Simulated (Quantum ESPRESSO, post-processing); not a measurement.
# 1T-PdS2, 1 layer, stepped through biaxial strain, part 6 of 6

Wanted: a table for 1T-PdS2, 1 layer against biaxial strain, and what can be fitted to it.

Quantum ESPRESSO 7.5; plane-wave DFT, PBE, GBRV ultrasoft pseudopotentials.

So far. Step 9 (Relaxing the ions, 3 %): The relaxation lowers the energy by 11 meV an atom.

## Step 11: Relaxing the ions, 4 %

Input file m8.relax.in:

```
&control
  prefix = 'm8.relax'
  outdir = './out'
  pseudo_dir = './pseudo'
  nstep = 40
  forc_conv_thr = 0.0003
  calculation = 'relax'
  tstress = .true.
/
&system
  ibrav = 0
  nat = 3
  ntyp = 2
  ecutwfc = 50
  ecutrho = 250
  occupations = 'smearing'
  smearing = 'fd'
  degauss = 0.002
/
&electrons
  conv_thr = 1e-09
  mixing_beta = 0.4
  electron_maxstep = 120
  mixing_mode = 'plain'
/
&ions
/
ATOMIC_SPECIES
  S   32.0600  s_pbe_v1.4.uspp.F.UPF
  Pd  106.4200  pd_pbe_v1.4.uspp.F.UPF
CELL_PARAMETERS angstrom
  3.69788831984000 0.00000000000000 0.00000000000000
  -1.84894415992000 3.20246522544000 0.00000000000000
  0.00000000000000 0.00000000000000 17.17826322300000
ATOMIC_POSITIONS crystal
  S   0.666666666700 0.333333333300 0.427535178500
  Pd  0.000000000000 0.000000000000 0.500000000000
  S   0.333333333300 0.666666666700 0.572464821500
K_POINTS automatic
  12 12 1 0 0 0
```

The run is started by

```console
> OMP_NUM_THREADS=1 mpirun -n 4 pw.x -nk 4 -in m8.relax.in > m8.relax.out
```

Output:

```text
[banner, memory and clock lines left out]
Program PWSCF v.7.5 starts
[...]
Message from routine setup:
[...]
number of electrons       =        28.00
     number of Kohn-Sham states=           18
     kinetic-energy cutoff     =      50.0000  Ry
     charge density cutoff     =     250.0000  Ry
[...]
number of k points=    19  Fermi-Dirac smearing, width (Ry)=  0.0020
[...]
Dense  grid:    91777 G-vectors     FFT dimensions: (  36,  36, 180)
[...]
negative rho (up, down):  8.055E-02 0.000E+00
     Starting wfcs are   20 randomized atomic wfcs
[...]
negative rho (up, down):  7.861E-02 0.000E+00
[...]
estimated scf accuracy    <       3.88733353 Ry
[...]
negative rho (up, down):  8.098E-02 0.000E+00
[...]
estimated scf accuracy    <       3.75399402 Ry
[...]
negative rho (up, down):  8.183E-02 0.000E+00
[...]
estimated scf accuracy    <       0.15851338 Ry
[...]
negative rho (up, down):  8.246E-02 0.000E+00
[...]
estimated scf accuracy    <       0.03476160 Ry
[...]
negative rho (up, down):  8.286E-02 0.000E+00
[...]
estimated scf accuracy    <       0.00766119 Ry
[...]
negative rho (up, down):  8.302E-02 0.000E+00
[...]
estimated scf accuracy    <       0.00031535 Ry
[...]
negative rho (up, down):  8.304E-02 0.000E+00
[...]
estimated scf accuracy    <       0.00008285 Ry
[...]
negative rho (up, down):  8.308E-02 0.000E+00
[...]
estimated scf accuracy    <       0.00010065 Ry
[...]
negative rho (up, down):  8.307E-02 0.000E+00
[...]
estimated scf accuracy    <       0.00003949 Ry
[...]
negative rho (up, down):  8.307E-02 0.000E+00
[...]
estimated scf accuracy    <       0.00000318 Ry
[...]
negative rho (up, down):  8.307E-02 0.000E+00
[...]
estimated scf accuracy    <       0.00000019 Ry
[...]
negative rho (up, down):  8.307E-02 0.000E+00
[...]
estimated scf accuracy    <       0.00000006 Ry
[...]
negative rho (up, down):  8.307E-02 0.000E+00
[...]
estimated scf accuracy    <       0.00000001 Ry
[...]
negative rho (up, down):  8.307E-02 0.000E+00
[...]
the Fermi energy is    -1.7558 ev
!    total energy              =    -246.92306555 Ry
     estimated scf accuracy    <          6.8E-11 Ry
     smearing contrib. (-TS)   =      -0.00000000 Ry
     internal energy E=F+TS    =    -246.92306555 Ry
[...]
one-electron contribution =    -910.38933269 Ry
     hartree contribution      =     458.98869153 Ry
     xc contribution           =     -47.91444248 Ry
     ewald contribution        =     252.39201809 Ry
     convergence has been achieved in  14 iterations
     negative rho (up, down):  8.307E-02 0.000E+00
[...]
Total force =     0.038629     Total SCF correction =     0.000014
[...]
negative rho (up, down):  8.307E-02 0.000E+00
[...]
negative rho (up, down):  8.306E-02 0.000E+00
[...]
negative rho (up, down):  8.308E-02 0.000E+00
[...]
estimated scf accuracy    <       0.00002204 Ry
[...]
negative rho (up, down):  8.309E-02 0.000E+00
[...]
estimated scf accuracy    <       0.00001867 Ry
[...]
negative rho (up, down):  8.310E-02 0.000E+00
[...]
estimated scf accuracy    <       0.00000338 Ry
[...]
negative rho (up, down):  8.311E-02 0.000E+00
[...]
estimated scf accuracy    <       0.00000014 Ry
[...]
negative rho (up, down):  8.311E-02 0.000E+00
[...]
estimated scf accuracy    <       0.00000003 Ry
[...]
negative rho (up, down):  8.311E-02 0.000E+00
[...]
estimated scf accuracy    <          1.3E-09 Ry
[...]
negative rho (up, down):  8.311E-02 0.000E+00
[...]
the Fermi energy is    -1.7394 ev
!    total energy              =    -246.92443099 Ry
     estimated scf accuracy    <          8.3E-10 Ry
     smearing contrib. (-TS)   =      -0.00000000 Ry
     internal energy E=F+TS    =    -246.92443099 Ry
[...]
one-electron contribution =    -913.17393684 Ry
     hartree contribution      =     460.36625696 Ry
     xc contribution           =     -47.92788437 Ry
     ewald contribution        =     253.81113325 Ry
     convergence has been achieved in   7 iterations
     negative rho (up, down):  8.311E-02 0.000E+00
[...]
Total force =     0.032026     Total SCF correction =     0.000033
[...]
negative rho (up, down):  8.311E-02 0.000E+00
[...]
WARNING: bfgs curvature condition failed, Theta= 0.965
[...]
negative rho (up, down):  8.311E-02 0.000E+00
[...]
negative rho (up, down):  8.312E-02 0.000E+00
[...]
estimated scf accuracy    <       0.00002663 Ry
[...]
negative rho (up, down):  8.313E-02 0.000E+00
[...]
estimated scf accuracy    <       0.00002155 Ry
[...]
negative rho (up, down):  8.315E-02 0.000E+00
[...]
estimated scf accuracy    <       0.00000415 Ry
[...]
negative rho (up, down):  8.316E-02 0.000E+00
[...]
estimated scf accuracy    <       0.00000017 Ry
[...]
negative rho (up, down):  8.316E-02 0.000E+00
[...]
estimated scf accuracy    <       0.00000003 Ry
[...]
negative rho (up, down):  8.316E-02 0.000E+00
[...]
estimated scf accuracy    <          1.3E-09 Ry
[...]
negative rho (up, down):  8.316E-02 0.000E+00
[...]
estimated scf accuracy    <          4.4E-10 Ry
[...]
negative rho (up, down):  8.316E-02 0.000E+00
[...]
the Fermi energy is    -1.7154 ev
!    total energy              =    -246.92563359 Ry
     estimated scf accuracy    <          6.9E-11 Ry
     smearing contrib. (-TS)   =      -0.00000000 Ry
     internal energy E=F+TS    =    -246.92563359 Ry
[...]
one-electron contribution =    -916.22737892 Ry
     hartree contribution      =     461.87673337 Ry
     xc contribution           =     -47.94287675 Ry
     ewald contribution        =     255.36788871 Ry
     convergence has been achieved in   8 iterations
     negative rho (up, down):  8.316E-02 0.000E+00
[...]
Total force =     0.024536     Total SCF correction =     0.000021
[...]
negative rho (up, down):  8.316E-02 0.000E+00
[...]
negative rho (up, down):  8.315E-02 0.000E+00
[...]
negative rho (up, down):  8.318E-02 0.000E+00
[...]
estimated scf accuracy    <       0.00005811 Ry
[...]
negative rho (up, down):  8.319E-02 0.000E+00
[...]
estimated scf accuracy    <       0.00004123 Ry
[...]
negative rho (up, down):  8.322E-02 0.000E+00
[...]
estimated scf accuracy    <       0.00000962 Ry
[...]
negative rho (up, down):  8.323E-02 0.000E+00
[...]
estimated scf accuracy    <       0.00000036 Ry
[...]
negative rho (up, down):  8.323E-02 0.000E+00
[...]
estimated scf accuracy    <       0.00000007 Ry
[...]
negative rho (up, down):  8.323E-02 0.000E+00
[...]
estimated scf accuracy    <          3.0E-09 Ry
[...]
negative rho (up, down):  8.323E-02 0.000E+00
[...]
estimated scf accuracy    <          1.2E-09 Ry
[...]
negative rho (up, down):  8.323E-02 0.000E+00
[...]
the Fermi energy is    -1.6833 ev
!    total energy              =    -246.92682978 Ry
     estimated scf accuracy    <          1.2E-10 Ry
     smearing contrib. (-TS)   =      -0.00000000 Ry
     internal energy E=F+TS    =    -246.92682978 Ry
[...]
one-electron contribution =    -920.78767866 Ry
     hartree contribution      =     464.13253967 Ry
     xc contribution           =     -47.96577742 Ry
     ewald contribution        =     257.69408663 Ry
     convergence has been achieved in   8 iterations
     negative rho (up, down):  8.323E-02 0.000E+00
[...]
Total force =     0.012927     Total SCF correction =     0.000028
[...]
negative rho (up, down):  8.323E-02 0.000E+00
[...]
negative rho (up, down):  8.322E-02 0.000E+00
[...]
negative rho (up, down):  8.325E-02 0.000E+00
[...]
estimated scf accuracy    <       0.00007060 Ry
[...]
negative rho (up, down):  8.327E-02 0.000E+00
[...]
estimated scf accuracy    <       0.00004596 Ry
[...]
negative rho (up, down):  8.330E-02 0.000E+00
[...]
estimated scf accuracy    <       0.00001211 Ry
[...]
negative rho (up, down):  8.331E-02 0.000E+00
[...]
estimated scf accuracy    <       0.00000043 Ry
[...]
negative rho (up, down):  8.331E-02 0.000E+00
[...]
estimated scf accuracy    <       0.00000009 Ry
[...]
negative rho (up, down):  8.331E-02 0.000E+00
[...]
estimated scf accuracy    <          3.3E-09 Ry
[...]
negative rho (up, down):  8.331E-02 0.000E+00
[...]
estimated scf accuracy    <          6.5E-10 Ry
[...]
negative rho (up, down):  8.331E-02 0.000E+00
[...]
estimated scf accuracy    <          1.3E-10 Ry
[...]
negative rho (up, down):  8.331E-02 0.000E+00
[...]
the Fermi energy is    -1.6473 ev
!    total energy              =    -246.92727735 Ry
     estimated scf accuracy    <          3.2E-11 Ry
     smearing contrib. (-TS)   =      -0.00000000 Ry
     internal energy E=F+TS    =    -246.92727735 Ry
[...]
one-electron contribution =    -925.83564394 Ry
     hartree contribution      =     466.62961133 Ry
     xc contribution           =     -47.99184341 Ry
     ewald contribution        =     260.27059867 Ry
     convergence has been achieved in   9 iterations
     negative rho (up, down):  8.331E-02 0.000E+00
[...]
Total force =     0.000374     Total SCF correction =     0.000016
[...]
negative rho (up, down):  8.331E-02 0.000E+00
[...]
negative rho (up, down):  8.331E-02 0.000E+00
[...]
negative rho (up, down):  8.331E-02 0.000E+00
[...]
estimated scf accuracy    <       0.00000005 Ry
[...]
negative rho (up, down):  8.331E-02 0.000E+00
[...]
estimated scf accuracy    <       0.00000003 Ry
[...]
negative rho (up, down):  8.331E-02 0.000E+00
[...]
estimated scf accuracy    <       0.00000001 Ry
[...]
negative rho (up, down):  8.331E-02 0.000E+00
[...]
estimated scf accuracy    <          3.3E-10 Ry
[...]
negative rho (up, down):  8.331E-02 0.000E+00
[...]
estimated scf accuracy    <          9.8E-11 Ry
[...]
negative rho (up, down):  8.331E-02 0.000E+00
[...]
the Fermi energy is    -1.6490 ev
!    total energy              =    -246.92727771 Ry
     estimated scf accuracy    <          2.8E-12 Ry
     smearing contrib. (-TS)   =      -0.00000000 Ry
     internal energy E=F+TS    =    -246.92727771 Ry
[...]
one-electron contribution =    -925.69408527 Ry
     hartree contribution      =     466.55954098 Ry
     xc contribution           =     -47.99110004 Ry
     ewald contribution        =     260.19836662 Ry
     convergence has been achieved in   6 iterations
     negative rho (up, down):  8.331E-02 0.000E+00
[...]
Total force =     0.000005     Total SCF correction =     0.000001
[...]
negative rho (up, down):  8.331E-02 0.000E+00
[...]
```

Wall time 1.7 min (4 MPI ranks of Arm Neoverse V1, shared host); peak memory 0.66 GiB; 6.8 min of CPU time.

Step by step:

```csv
step,energy less that of the first step (eV),largest force (eV/Å)
1,0.0000,0.7023
2,-0.0186,0.5823
3,-0.0349,0.4461
4,-0.0512,0.2350
5,-0.0573,0.0068
6,-0.0573,0.0001
```

The atoms that moved most (Å):

| atom | dx | dy | dz | length |
| --- | --- | --- | --- | --- |
| S3 | 0.000 | 0.000 | -0.080 | 0.080 |
| S1 | 0.000 | 0.000 | 0.080 | 0.080 |

The relaxed structure:

```cif
data_structure
_symmetry_space_group_name_H-M 'P 1'
_symmetry_Int_Tables_number 1
_cell_length_a 3.6979
_cell_length_b 3.6979
_cell_length_c 17.1783
_cell_angle_alpha 90.000
_cell_angle_beta 90.000
_cell_angle_gamma 120.000
_cell_volume 203.43
loop_
_atom_site_label
_atom_site_type_symbol
_atom_site_fract_x
_atom_site_fract_y
_atom_site_fract_z
_atom_site_occupancy
S1 S 0.66667 0.33333 0.43219 1
Pd2 Pd 0.00000 0.00000 0.50000 1
S3 S 0.33333 0.66667 0.56781 1
```

The relaxation lowers the energy by 19 meV an atom.

Read from the output:

```
free energy  : -3359.6168 eV
Fermi energy : -1.649 eV
```

## Step 12: SCF with pw.x, 4 %

Input file m8.scf.in:

```
&control
  prefix = 'm8.scf'
  outdir = './out'
  pseudo_dir = './pseudo'
  calculation = 'scf'
  tprnfor = .true.
/
&system
  ibrav = 0
  nat = 3
  ntyp = 2
  ecutwfc = 40
  ecutrho = 200
  occupations = 'smearing'
  smearing = 'fd'
  degauss = 0.002
  nbnd = 18
/
&electrons
  conv_thr = 1e-09
  mixing_beta = 0.4
  electron_maxstep = 120
  mixing_mode = 'plain'
/
ATOMIC_SPECIES
  S   32.0600  s_pbe_v1.4.uspp.F.UPF
  Pd  106.4200  pd_pbe_v1.4.uspp.F.UPF
CELL_PARAMETERS angstrom
  3.69788831984000 0.00000000000000 0.00000000000000
  -1.84894415992000 3.20246522544000 0.00000000000000
  0.00000000000000 0.00000000000000 17.17826322300000
ATOMIC_POSITIONS crystal
  S   0.666666666700 0.333333333300 0.432192935400
  Pd  0.000000000000 0.000000000000 0.500000000000
  S   0.333333333300 0.666666666700 0.567807064600
K_POINTS automatic
  12 12 1 0 0 0
```

The run is started by

```console
> OMP_NUM_THREADS=1 mpirun -n 4 pw.x -nk 4 -in m8.scf.in > m8.scf.out
```

Output:

```text
[banner, memory and clock lines left out]
Program PWSCF v.7.5 starts
[...]
Message from routine setup:
[...]
number of electrons       =        28.00
     number of Kohn-Sham states=           18
     kinetic-energy cutoff     =      40.0000  Ry
     charge density cutoff     =     200.0000  Ry
[...]
number of k points=    19  Fermi-Dirac smearing, width (Ry)=  0.0020
[...]
Dense  grid:    65607 G-vectors     FFT dimensions: (  32,  32, 150)
[...]
negative rho (up, down):  7.947E-02 0.000E+00
     Starting wfcs are   20 randomized atomic wfcs
[...]
negative rho (up, down):  7.893E-02 0.000E+00
[...]
estimated scf accuracy    <       3.80980559 Ry
[...]
negative rho (up, down):  8.082E-02 0.000E+00
[...]
estimated scf accuracy    <       3.39740801 Ry
[...]
negative rho (up, down):  8.167E-02 0.000E+00
[...]
estimated scf accuracy    <       0.12861830 Ry
[...]
negative rho (up, down):  8.244E-02 0.000E+00
[...]
estimated scf accuracy    <       0.02422483 Ry
[...]
negative rho (up, down):  8.302E-02 0.000E+00
[...]
estimated scf accuracy    <       0.00651022 Ry
[...]
negative rho (up, down):  8.317E-02 0.000E+00
[...]
estimated scf accuracy    <       0.00045872 Ry
[...]
negative rho (up, down):  8.320E-02 0.000E+00
[...]
estimated scf accuracy    <       0.00011071 Ry
[...]
negative rho (up, down):  8.324E-02 0.000E+00
[...]
estimated scf accuracy    <       0.00006735 Ry
[...]
negative rho (up, down):  8.324E-02 0.000E+00
[...]
estimated scf accuracy    <       0.00001257 Ry
[...]
negative rho (up, down):  8.325E-02 0.000E+00
[...]
estimated scf accuracy    <       0.00000061 Ry
[...]
negative rho (up, down):  8.325E-02 0.000E+00
[...]
estimated scf accuracy    <       0.00000036 Ry
[...]
negative rho (up, down):  8.325E-02 0.000E+00
[...]
estimated scf accuracy    <       0.00000003 Ry
[...]
negative rho (up, down):  8.325E-02 0.000E+00
[...]
the Fermi energy is    -1.6480 ev
!    total energy              =    -246.92661633 Ry
     estimated scf accuracy    <          6.5E-10 Ry
     smearing contrib. (-TS)   =      -0.00000000 Ry
     internal energy E=F+TS    =    -246.92661633 Ry
[...]
one-electron contribution =    -925.69275932 Ry
     hartree contribution      =     466.55840549 Ry
     xc contribution           =     -47.99062909 Ry
     ewald contribution        =     260.19836659 Ry
     convergence has been achieved in  13 iterations
     negative rho (up, down):  8.325E-02 0.000E+00
[...]
Total force =     0.000090     Total SCF correction =     0.000056
[...]
```

Run time: 18 s. Hardware: 4 MPI ranks; peak memory 0.52 GiB; 71 s of CPU time.

This step gave:

| Item | Value |
| --- | --- |
| free energy | -3359.6078 eV |
| Fermi energy | -1.648 eV |
| valence top, on the run's zero | -2.136 eV |
| conduction bottom, on the run's zero | -1.183 eV |
| gap by band count | 0.9533 eV |

## Step 13: The series side by side

The series in one table, energies over the lowest:

| biaxial strain | energy (eV) | gap along the path (eV) | upper vacuum level over the valence top of the mesh (eV) | lower vacuum level over that top (eV) |
| --- | --- | --- | --- | --- |
| -4 % | 0.0992 | 0.943 | 6.02 | 6.02 |
| -3 % | 0.0557 | 1.06 | 6.112 | 6.112 |
| -2 % | 0.0248 | 1.154 | 6.196 | 6.196 |
| -1 % | 0.0064 | 1.198 | 6.273 | 6.273 |
| 0 % | 0.0000 | 1.233 | 6.344 | 6.344 |
| 1 % | 0.0053 | 1.184 | 6.357 | 6.357 |
| 2 % | 0.0218 | 1.103 | 6.311 | 6.311 |
| 3 % | 0.0492 | 1.019 | 6.267 | 6.267 |
| 4 % | 0.0868 | 0.9361 | 6.227 | 6.227 |

## Step 14: Worked from the printed numbers

A parabola through the energies within ±2 % has E = 58.31 eV × ε² -0.070 eV × ε; for the curvature, over A = 10.949 Å² this is 58.31 × 1/10.949 × 16.02 = 85 N/m.

## Step 15: Outcome

```
C11 + C12                                                               : 85 N/m
gap along the path, at -4 % and at 4 %                                  : 0.94, 0.94 eV
upper vacuum level over the valence top of the mesh, at -4 % and at 4 % : 6.02, 6.23 eV
lower vacuum level over that top, at -4 % and at 4 %                    : 6.02, 6.23 eV
```

**Reading.** The series holds 9 members; C11 + C12: 85 N/m (PBE, GBRV ultrasoft). The energy is lowest near zero strain. From -4 % to 4 % the gap along the path goes from 0.94 to 0.94 eV by way of 1.23 at 0 %. From -4 % to 4 % the upper vacuum level over the valence top of the mesh goes from 6.02 to 6.23 eV by way of 6.36 at 1 %. From -4 % to 4 % the lower vacuum level over that top goes from 6.02 to 6.23 eV by way of 6.36 at 1 %. Semilocal gaps are too small; the 1×1 cell can't ripple over many cells under compression as a free sheet would. No spin-orbit coupling.

[Logs are printed without paths, hosts, clocks, repeated set-up lines and the standing remarks that a program may print on its own settings, such as how far it seeks lower states.]

[Hosts, paths, dates, database ids (printed as entryN), source tags and the programs' standing remarks are cut or masked in the printed files.]

[Maps of the electrostatic potential energy from the unnamed code leave out the sawtooth potential of an applied field or a dipole correction, so their vacuum need not be flat; planar profiles and work functions include it.]
